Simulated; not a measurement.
## From PBEsol to G0W0: GeH (hydrogen-terminated (111) film, 2 layers)

Aim: the quasiparticle gap of GeH (hydrogen-terminated (111) film, 2 layers), starting from PBEsol.

Main program and level: unnamed code; PBEsol, then G0W0 on it, plane waves, PAW.

## 1. Starting point

The cell holds 4 atoms: 2 Ge and 2 H. Its edges and angles: a = 4.001 Å, b = 4.001 Å, c = 35.000 Å, α = 90.0°, β = 90.0°, γ = 60.0°. It derives from Ge. Vacuum lies along c.

The start is a generated structure, not a measured one. The Coulomb interaction is cut off across the vacuum.

The logs state that the PAW files were generated under PBE.

## 2. Relaxing the structure

The structure is relaxed first.

This step: DFT, PBEsol, plane waves, PAW; PAW set soft_1.

input.yaml

```yaml
crystal:
  lattice:
    - [4.000810168, 0.0, 0.0]
    - [2.000405084, 3.4648032412, 0.0]
    - [0.0, 0.0, 35.0]
  atoms:
    - { symbol: Ge, position: [0.666666667, 0.666666667, 0.4883334009] }
    - { symbol: Ge, position: [0.0, 1.0, 0.5116665991] }
    - { symbol: H, position: [0.666666667, 0.666666667, 0.4440476866] }
    - { symbol: H, position: [0.0, 1.0, 0.5559523134] }
  periodic: [true, true, false]
kpoints:
  mp_grid: { grid: [6, 6, 1] }
hamiltonian:
  xc: pbesol
  pseudopotentials: { kind: paw, paw: { folder: soft_1 }, xc_functional: pbe }
scf:
  occupations: { method: fermi_dirac, width: 0.02 }
relax:
  f_tol: 0.02
  max_steps: 100
```

Command:

```
$ dft run input.yaml --threads 3 --pin off --max-ram 92160MiB --backend cuda --events-out ev --progress --plain --runs-dir out --devices 1 --max-vram 13GiB
```

Numbers of over 12 decimals in the logs are rounded to 6 here.

Output:

```text
GPUs: using 1 of 1 available (devices: 1).
Engine: dft, x86_64-unknown-linux-gnu
Pseudopotentials: kind: paw
Pseudopotential: Ge, paw, valence charge 14, recommended cutoff 420 eV (normal), soft_1/Ge.paw
Pseudopotential: H, paw, valence charge 1, recommended cutoff 420 eV (normal), soft_1/H.paw
Functional definition: PBEsol
  exchange = pbesol_x
  correlation = pbesol_c
device memory: the entry about to start is reckoned to put 3.0 GiB on a device that reports 33.0 GiB free (of which the cap on the GPU budget leaves the run 13.0 GiB)
GPU FFT provider: cuFFT
GPU libraries: cuBLAS 13.8.2, cuFFT 12.4.0, cuSOLVER 12.3.4
Crystal: 4 atoms, lattice volume = 485.171 Å³
Basis set: ecut = 420 eV, 9549 PW (Γ), exchange–correlation on 54×54×480 points (8 copies of the dense FFT grid, shifted against one another)
Bands: 19, of which v1, the nominal top of the filled ones, is band 15 counted from 1 (14 counted from 0)
Symmetry: 12 space group operations
Space group: P-3m1 (ITA 164), of the structure as read, at distance tolerance 7.9e-5 Å
k-points: 7 of 36
Non-local potential: Ge, projectors of the file, l = 0: 2, l = 1: 2, l = 2: 3, l = 3: 1
Non-local potential: H, projectors of the file, l = 0: 2, l = 1: 1
PAW form: soft (Blöchl's): semilocal exchange-correlation on the pseudo side does not see the compensation charge
PAW frozen core: Ge, regenerated for the run's functional, and the local potential with it (the file was generated under x = pbe(κ = 0.804, μ = 0.219515), c = pbe(β = 0.066725))
PAW one-centre angular grid: Ge, 590 points (default); XC on 64 Gauss nodes
PAW one-centre angular grid: H, 110 points (default); XC on 64 Gauss nodes
Initial density: superposition of atomic densities (neutral atoms: chi_scale 0, normalization atom)
Initial wavefunctions: pseudopotential atomic-orbital guess
GPU buffer pool allocated for 174960 grid points (all kernels)
GPU transforms: local potential and band sums: pruned to the plane-wave sphere, on 27×27×240
Functional: x = pbesol(κ = 0.804, μ = 0.123457), c = pbesol(β = 0.046)
SCF iter   1: F=—  HF=-8538.265643 eV  |F-HF|=—  |Δ(HF+E_count)|=         —  Δρ=1.97e-2  dr2=1.64e0  ethr=3.10e-3  ⟨swp⟩=9.6  Hψ=844  notcnv=0
preconditioner: auto → Resta (q_TF=auto, 1.716 Å⁻¹)  ε∞=1.3  [insulator: Δε(μ)=1.331 eV  Ē_g=9.534 eV  σ=0.020 eV  W_gap=1.00  n_scr=18 (ndim 8)  ℏωp=5.3 eV  f_vac=0.811  D(μ)=0.00/eV (n_scr^D=0)  ε∞_Penn≈1.3  vacuum switching on, ρ_ref=6.6e-3 e/Å³]
SCF iter   2: F=—  HF=-8537.844312 eV  |F-HF|=—  |Δ(HF+E_count)|=   4.21e-1  Δρ=8.35e-3  dr2=2.99e-1  ethr=3.10e-3  ⟨swp⟩=3.1  Hψ=259  notcnv=0
SCF iter   3: F=—  HF=-8537.765182 eV  |F-HF|=—  |Δ(HF+E_count)|=   7.91e-2  Δρ=8.99e-4  dr2=2.24e-3  ethr=9.97e-4  ⟨swp⟩=4.0  Hψ=263  notcnv=0
SCF iter   4: F=—  HF=-8537.764829 eV  |F-HF|=—  |Δ(HF+E_count)|=   3.52e-4  Δρ=2.64e-4  dr2=2.13e-4  ethr=7.46e-6  ⟨swp⟩=4.0  Hψ=335  notcnv=0
SCF iter   5: F=—  HF=-8537.764984 eV  |F-HF|=—  |Δ(HF+E_count)|=   1.54e-4  Δρ=4.53e-5  dr2=7.22e-6  ethr=7.09e-7  ⟨swp⟩=2.3  Hψ=180  notcnv=0
SCF iter   6: F=-8537.764995 eV  HF=-8537.764995 eV  |F-HF|=6.57e-8  |Δ(HF+E_count)|=   1.15e-5  Δρ=8.72e-6  dr2=3.15e-7  ethr=2.41e-8  ⟨swp⟩=5.9  Hψ=533  notcnv=0
SCF 1 converged in 6 iterations: F = -8537.764995 eV  dr2 = 3.15e-7
  greatest PAW one-centre occupation: 0.998 electrons in one spin orbital (limit 2), on the Ge atom at site 1 (counted from 0), in its partial waves of l = 2
relax step   1: F+E_penalty+E_count = -8537.76499534 eV  Δ(F+E_penalty+E_count) = +0.000e0 eV  max|allowed force component| = 4.668e-1 eV/Å  Δτ_max = 0.0000 Å  (6 SCF iters, dr2 threshold 1.00e-5 eV, accepted)
[...]
relax step   2: F+E_penalty+E_count = -8537.77938256 eV  Δ(F+E_penalty+E_count) = -1.439e-2 eV  max|allowed force component| = 2.858e-1 eV/Å  Δτ_max = 0.0673 Å  (4 SCF iters, dr2 threshold 1.36e-5 eV, accepted)
[...]
relax step   3: F+E_penalty+E_count = -8537.78716735 eV  Δ(F+E_penalty+E_count) = -7.785e-3 eV  max|allowed force component| = 1.556e-2 eV/Å  Δτ_max = 0.0242 Å  (4 SCF iters, dr2 threshold 5.11e-6 eV, accepted)
[...]
relax step   4: F+E_penalty+E_count = -8537.78716819 eV  Δ(F+E_penalty+E_count) = -8.399e-7 eV  max|allowed force component| = 1.539e-2 eV/Å  Δτ_max = 0.0000 Å  (3 SCF iters, accepted)
SCF converged after 3 iterations
Free energy (F): -8537.787168 eV
Harris-Foulkes:  -8537.787168 eV  (|F-HF|=5.03e-8)
Internal energy: -8537.787168 eV  (E = F + TS)
E sigma→0 (E₀):  -8537.787168 eV
Fermi energy:    -4.224263 eV
--- Per-component energies (eV) ---
  E_band       = -672.780669
  E_kinetic    = 211.133245
  E_local      = -50930.435333  (includes V_loc(G=0)·N_el)
  E_nonlocal   = 442.089617
  E_hartree    = 25172.385016
  E_xc         = -158.337341
  E_vxc        = -151.334991  (∫ρ·V_xc dr)
  E_paw        = -3948.243452  (= ΣΔE_a)
  E_vpaw       = -588.987649  (= ΣTr[D̂ρ^β])
  E_aug_tail   = -0.001782  (compensation charges beyond the density's cutoff)
  E_ewald      = 20671.786986
  E_core_change = 1.835876  (= ΣΔE_core)
  E_smearing   = -0.000000  (= −TS)
  E_closure    = -0.000000  (closes the sum)
  Σ components = -8537.787168   (vs F -8537.787168, Δ=0.00e0)
--- Forces (eV/Å), atoms counted from 1 ---
  atom   1  Ge     0.00000000     0.00000000    -0.01539074
  atom   2  Ge     0.00000000    -0.00000000     0.01539074
  atom   3  H      0.00000000    -0.00000000     0.00606302
  atom   4  H     -0.00000000     0.00000000    -0.00606302
  max |Σ_I F_I| component: 2.02e-18 eV/Å
--- Relaxed structure (4 steps of the walk, 4 accepted, 0 SCFs on fresh bases) ---
  F+E_penalty+E_count = -8537.78716819 eV   max|allowed force component| = 1.539e-2 eV/Å
  cell:  # Å, volume = 485.1707 Å³
    - [4.000810, 0.0, 0.0]
    - [2.000405, 3.464803, 0.0]
    - [0.0, 0.0, 35.0]
  atoms:
    - { symbol: Ge, position: [0.666667, 0.666667, 0.489465] }
    - { symbol: Ge, position: [0.0, 1.0, 0.510535] }
    - { symbol: H, position: [0.666667, 0.666667, 0.445279] }
    - { symbol: H, position: [0.0, 1.0, 0.554721] }
```

The job ended after 13 s (1 × NVIDIA H100 80GB HBM3 (shared by 6 runs) with 3 threads of AMD EPYC 7R13 (Zen 3), shared host; peak memory 0.98 GiB; 12 s of CPU time).

Relaxation path:

```
step  energy less that of the first step (eV)  largest force component (eV/Å)
   1                                   0.0000                          0.4668
   2                                  -0.0144                          0.2858
   3                                  -0.0222                          0.0156
   4                                  -0.0222                          0.0154
```

Forces are held to the 12 operations that the run works with; a distortion that breaks them can't arise in this run.

The atoms that moved most (Å):

```
atom     dx     dy      dz  length
  H3  0.000  0.000   0.043   0.043
  H4  0.000  0.000  -0.043   0.043
 Ge1  0.000  0.000   0.040   0.040
 Ge2  0.000  0.000  -0.040   0.040
```

## 3. Bands along the symmetry lines

Levels along a band path and on the mesh show where this functional puts the band edges.

The cell differs from the one that the last finished run ended in (c 35.000 → 30.900 Å).

input.yaml

```yaml
crystal:
  lattice:
    - [4.000810168, 0.0, 0.0]
    - [2.000405084, 3.4648032412, 0.0]
    - [0.0, 0.0, 30.9]
  atoms:
    - { symbol: Ge, position: [0.6666666667, 0.6666666667, 0.4880669943] }
    - { symbol: Ge, position: [0.0, 1.0, 0.5119330057] }
    - { symbol: H, position: [0.6666666667, 0.6666666667, 0.4380182977] }
    - { symbol: H, position: [0.0, 1.0, 0.5619817023] }
  periodic: [true, true, false]
kpoints:
  mp_grid: { grid: [6, 6, 1] }
  band_path:
    path:
      - [0, 0, 0]
      - [0.5, 0, 0]
      - [0.6666666666667, 0.3333333333333, 0]
      - [0, 0, 0]
    npoints: 10
hamiltonian:
  xc: pbesol
  pseudopotentials: { kind: paw, paw: { folder: soft_1 }, xc_functional: pbe }
scf:
  occupations: { method: fermi_dirac, width: 0.02 }
  n_extra_bands: 5
output:
  eigenvalues: true
  forces: true
  stress: true
  write_density: true
  write_potential: true
  elf: true
  volumetric_format: npy
```

Output:

```text
[...]
GPUs: using 1 of 1 available (devices: 1).
[...]
GPU FFT provider: cuFFT
GPU libraries: cuBLAS 13.8.2, cuFFT 12.4.0, cuSOLVER 12.3.4
Crystal: 4 atoms, lattice volume = 428.336 Å³
Basis set: ecut = 420 eV, 8419 PW (Γ), exchange–correlation on 54×54×432 points (8 copies of the dense FFT grid, shifted against one another)
Bands: 20, of which v1, the nominal top of the filled ones, is band 15 counted from 1 (14 counted from 0)
Symmetry: 12 space group operations
[...]
k-points: 7 of 36
[...]
GPU buffer pool allocated for 157464 grid points (all kernels)
[...]
SCF iter   1: F=—  HF=-8538.304956 eV  |F-HF|=—  |Δ(HF+E_count)|=         —  Δρ=2.13e-2  dr2=1.69e0  ethr=3.10e-3  ⟨swp⟩=10.4  Hψ=939  notcnv=0
[...]
SCF iter   8: F=-8537.787190 eV  HF=-8537.787190 eV  |F-HF|=8.40e-10  |Δ(HF+E_count)|=   2.04e-8  Δρ=1.13e-6  dr2=5.44e-9  ethr=3.33e-10  ⟨swp⟩=22.6  Hψ=1356  notcnv=0
SCF 1 converged in 8 iterations: F = -8537.787190 eV  dr2 = 5.44e-9
[...]
NSCF: frozen V_eff on 31 k-points, pencils in batches of 32, up to order 88
WARN: The output density's exchange-correlation potential varies sharply where the density is thin. Do not read a vacuum level from v_tot or v_xc, or from such a field of the output density. On a cell that repeats whose density bears no net charge and no dipole along the vacuum's axis use v_es (v_loc + v_h of the components); under efield.dipole_correction with no amplitude use v_es + v_field, which holds any externa [...]
SCF converged after 8 iterations
Free energy (F): -8537.787190 eV
[...]
Internal energy: -8537.787190 eV  (E = F + TS)
E sigma→0 (E₀):  -8537.787190 eV
Fermi energy:    -4.223704 eV
[...]
--- Forces (eV/Å), atoms counted from 1 ---
  atom   1  Ge    -0.00000000     0.00000000    -0.01540503
  atom   2  Ge    -0.00000000    -0.00000000     0.01540503
  atom   3  H      0.00000000    -0.00000000     0.00607236
  atom   4  H     -0.00000000     0.00000000    -0.00607236
  max |Σ_I F_I| component: 9.04e-18 eV/Å
--- 2D stress c σ (N/m, compression-positive) ---
        0.160854       0.000000       0.000000
       -0.000000       0.160854       0.000000
        0.000000       0.000000       0.000000
  P = ½ c Tr σ = 0.1609 N/m
--- Band table (eV; the first three rows and the last of 7) ---
  k-point 0: bands = [... 11 lower, -11.1229, -7.3154, -4.8437, -4.8437, -3.6175, -1.0620 (-1.0620°), -0.6768, -0.6768, ... 1 higher]
  k-point 1: bands = [... 11 lower, -11.1517, -7.3462, -6.9017, -5.3885, -2.3453, -0.8017 (-0.8017°), -0.6460 (-0.6460°), 0.1668, ... 1 higher]
  k-point 2: bands = [... 11 lower, -11.7164, -8.3877, -7.4687, -6.1363, -2.7713, -0.6517, -0.2290 (-0.2290°), 0.8173, ... 1 higher]
  k-point 6: bands = [... 11 lower, -13.3432, -8.2613, -7.9295, -7.9295, -0.6259, -0.2737, -0.2737, 2.1413, ... 1 higher]
  ° read free of the cell's end (the report's vacuum.weakly_bound_levels)
```

It took 12 s on 1 × NVIDIA H100 80GB HBM3 (shared by 6 runs) with 3 threads; peak memory 1 GiB.

Numbers from this step:

```
filled bands                    : 15
gap                             : 1.226 eV
valence top at                  : Γ
conduction bottom at            : Γ
least direct gap                : 1.226 eV
cell height                     : 30.9 Å
thickness between outer atoms   : 3.830 Å
ionisation potential (top face) : 4.844 eV
electron affinity (top face)    : 3.617 eV
```

Over mesh and path the gap is 1.226 eV, direct, at k = Γ. The program's warnings for this run: xc potential rough in thin density.

The electronic bands at the labelled points (eV, zero at the top of the highest nominally filled band):

```
  point  band 12  band 13  band 14  band 15  band 16  band 17  band 18  band 19
      Γ    -6.28    -2.47     0.00     0.00     1.23     3.78     4.17     4.17
halfway    -6.47    -3.03    -2.52    -0.96     2.29     4.32     4.48     5.54
      M    -7.77    -3.71    -2.81    -1.58     1.95     3.71     4.69     6.65
halfway    -7.91    -3.58    -2.87    -2.56     3.66     3.89     4.86     5.29
      K    -8.50    -3.42    -3.09    -3.09     4.22     4.57     4.57     6.99
halfway    -6.60    -3.14    -2.63    -1.66     3.80     3.86     4.46     5.34
      Γ    -6.28    -2.47     0.00     0.00     1.23     3.78     4.17     4.17
```

The electronic bands as a text plot (rows in eV, shown from -8.0 to 4.4 only):

```
    4.2 |+++++++++++++++            ++++++++++++++++  +++++++++++
    3.7 |+++++          ++++++++++++                +++++++++++++
    3.1 |                         +                      ++
    2.6 |     ++++              ++                         ++
    2.1 |   ++    ++++++++++++++
    1.6 | ++                                                 +++
    1.1 |+                                                      +
    0.5 |
    0.0 |***                                                 ****
   -0.5 | ********                                       *******
   -1.0 |   **    ****                                ***
   -1.5 |             *********                     **     **
   -2.0 |     **               ***                **     **
   -2.6 |***********************  ***        ********************
   -3.1 |         **            ******************  **
   -3.6 |           *************************  *****
   -4.1 |
   -4.6 |
   -5.2 |
   -5.7 |
   -6.2 |*********                                    ***********
   -6.7 |         ****                            ****
   -7.2 |             ****                     ***
   -7.7 |                 ***********        **
         Γ                   M           K                      Γ
```

Electrostatic potential energy in the ca plane at fractional y = 0.000, with atoms of Ge and H within 0.2 Å of it. With pseudopotentials it is smooth inside the atoms' cores, unlike the true potential.

Values in eV, 6 rows by 16 columns, each cell a mean:
```
  0   0   0   0   0   0   0   0  -6 -23 -17 -10  -1   0   0   0
  0   0   0   0   0   0   0   0  -3 -10  -6  -1   0   0   0   0
  0   0   0   0   0   0   0  -1  -5  -5  -1   0   0   0   0   0
  0   0   0   0   0   0   0  -1  -4  -5  -2   0   0   0   0   0
  0   0   0   0   0   0   0   0  -3 -15  -9  -2   0   0   0   0
  0   0   0   0   0   0   0   0  -7 -23 -20 -15  -1   0   0   0
```
Columns run along c (16.0 Å, from fractional 0.20 to 0.72 of the cell; values clipped at the 3rd and 97th percentile), rows up along a (4.0 Å). Atoms in or near the plane, at fractional coordinates: Ge at (0.51, 0.00), H at (0.56, 0.00).

Valence density in the ca plane at fractional y = 0.000, with atoms of Ge and H within 0.2 Å of it. It is the smooth field of the valence electrons, not physical close to the nuclei.

Ten steps, logarithmic in the rise over the least value, from '0' (0 e/Å³) to '9' (32 e/Å³), each cell a mean:
```
00000000000000000000000025884222100000000000
00000000000000000000000012432111000000000000
00000000000000000000000011111000000000000000
00000000000000000000000011100000000000000000
00000000000000000000000011100000000000000000
00000000000000000000000011000000000000000000
00000000000000000000000011100000000000000000
00000000000000000000000011110000000000000000
00000000000000000000000012221110000000000000
00000000000000000000000014663221000000000000
00000000000000000000000026995233100000000000
```
Columns run along c (16.0 Å, from fractional 0.20 to 0.72 of the cell), rows up along a (4.0 Å). Atoms in or near the plane, at fractional coordinates: Ge at (0.51, 0.00), H at (0.56, 0.00).

[end of part 1 of 2]

[Paths, hosts, dates, memory and timing lines, banners, echoed tables and standing remarks are left out of the program output.]

[Logs are printed without paths, hosts, clocks, repeated set-up lines and the standing remarks that a program may print on its own settings, such as how far it seeks lower states.]

[Runs of the session that timed out or met a known fault of the program may be left out.]

[Cells called generated may have been cut or substituted from an entry of the Crystallography Open Database or the Materials Project.]

[Hosts, paths, dates, database ids (printed as entryN), source tags and the programs' standing remarks are cut or masked in the printed files.]
